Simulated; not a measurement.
An input for the program (MoSeS (2H monolayer (Janus))):

```yaml
crystal:
  lattice:
    - [3.2515680678, 0.0, 0.0]
    - [-1.6257840339, 2.8159405489, 0.0]
    - [0.0, 0.0, 30.7751202832]
  atoms:
    - { symbol: Mo, position: [0.3333333333, 0.6666666667, 0.2943488617] }
    - { symbol: S, position: [0.6666666667, 0.3333333333, 0.3439808437] }
    - { symbol: Se, position: [0.6666666667, 0.3333333333, 0.2390023652] }
  periodic: [true, true, false]
kpoints:
  mp_grid: { grid: [6, 6, 1] }
  band_path:
    path: [[0.0, 0.0, 0.0], [0.5, 0.0, 0.0], [0.3333333333, 0.3333333333, 0.0]]
    npoints: 1
hamiltonian:
  xc: hse06
scf:
  occupations: { method: fixed }
  n_extra_bands: 10
magnetization:
  noncollinear: true
  spin_orbit: true
output:
  eigenvalues: true
```

```sh
dft run input.yaml --threads 3 --pin off --max-ram 92160MiB --backend cuda --events-out ev --progress --plain --runs-dir out --devices 1 --max-vram 13GiB
```

How long will it take on 1 × NVIDIA H100 80GB HBM3 (shared by 6 runs) with 3 threads of AMD EPYC 7R13 (Zen 3), shared host, and how much memory?

It took 40 s; on shared hardware allow 20 s to 80 s. Peak host memory was 1.9 GiB. The sizes that set the cost: 5623 plane waves a state, 7 irreducible k points and 18 SCF cycles.

Exact exchange couples every pair of k points and filled bands, so it costs far more than a semilocal run.

[Paths, hosts, dates, memory and timing lines, banners, echoed tables and standing remarks are left out of the program output.]

[Logs are printed without paths, hosts, clocks, repeated set-up lines and the standing remarks that a program may print on its own settings, such as how far it seeks lower states.]

[Runs of the session that timed out or met a known fault of the program may be left out.]

[Cells called generated may have been cut or substituted from an entry of the Crystallography Open Database or the Materials Project.]

[Hosts, paths, dates, database ids (printed as entryN), source tags and the programs' standing remarks are cut or masked in the printed files.]
